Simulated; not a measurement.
## Electron–phonon scattering in NbGePd in the AlB2 type

It takes space group P-6m2 (No. 187, hexagonal). Conventional cell: a = 4.354 Å, b = 4.354 Å, c = 2.941 Å, α = 90.00°, β = 90.00°, γ = 120.00°. Nearest to Nb lie 6 Ge at 2.91 Å and 6 Pd at 2.91 Å and 2 Nb at 2.94 Å. Nearest to Ge lie 3 Pd at 2.51 Å and 6 Nb at 2.91 Å and 2 Ge at 2.94 Å. Nearest to Pd lie 3 Ge at 2.51 Å and 6 Nb at 2.91 Å and 2 Pd at 2.94 Å. Farther neighbours are not listed.

```
Nb Ge Pd
1.0
     4.35409    0.00000    0.00000
    -2.17704    3.77076    0.00000
     0.00000    0.00000    2.94054
Nb Ge Pd
1 1 1
Direct
  0.00000 0.00000 0.00000
  0.33333 0.66667 0.50000
  0.66667 0.33333 0.50000
```

| Quantity | Value |
| --- | --- |
| method | DFT PBE, scalar-relativistic, plane waves, PAW; PAW set soft_1 |
| program | unnamed code |
| settings of one run | cutoff 420 eV, 9×9×9 k-mesh, Methfessel-Paxton occupations, smearing width 0.2 eV, 12×12×16 scattering mesh, 3×3×3 q-mesh, PAW set soft 1 |
| cost | 9 runs, 30 min in all on 4 threads of Arm Neoverse V2, shared host (the runs of this entry) |
| notes | The structure was built from a prototype and need not be the compound’s stable phase. The resistivity is not converged: the component that moves most changes by 30 % between the two finest meshes at 300 K. The structure is a hand-built model. At 800 K the mean free path from ρℓ/ρ falls to about 0.83 nm in the direction where it is shortest, a few atomic spacings, where real metals begin to saturate below the Boltzmann values. In the run quoted no mode is imaginary at the wavevectors of the 3×3×3 mesh; wavevectors off that mesh are interpolated. Only scattering by harmonic phonons counts; impurities, grain boundaries and thermal expansion are left out. The structure was built by hand as an ordered model, and its stability against other phases was not tested. |
| run | PBE, q 3×3×3, k 9×9×9, scattering 12×12×16 |
| coupling constant λ | 0.677 |
| log mean phonon energy ħω_log | 13.5 meV |
| states at the Fermi level | 1.14 states/eV/spin/cell |
| resistivity at 300 K | 47.5, 47.5, 49.9 μΩ cm (xx, yy, zz) |
| Drude plasma energy | 3.93, 3.93, 4.04 eV (xx, yy, zz) |
| resistivity times mean free path | 12.6, 12.6, 10.5 × 10⁻¹⁶ Ω m² (xx, yy, zz) |
| Hall coefficient at 300 K | -28, -28, -15 (field along x, y, z) × 10⁻¹¹ m³/C |
| change between its two finest scattering meshes | λ 0 %, resistivity at 300 K 30 % |
| time of that run | 18 min |

On the last rung that gave a resistivity at the base settings (q 3×3×3, k 9×9×9, scattering 12×12×16), NbGePd in the AlB2 type has λ = 0.68 and a phonon-limited resistivity of 48.3 μΩ cm at 300 K.

[Logs are printed without paths, hosts, clocks, repeated set-up lines and the standing remarks that a program may print on its own settings, such as how far it seeks lower states.]

[Hosts, paths, dates, database ids (printed as entryN), source tags and the programs' standing remarks are cut or masked in the printed files.]
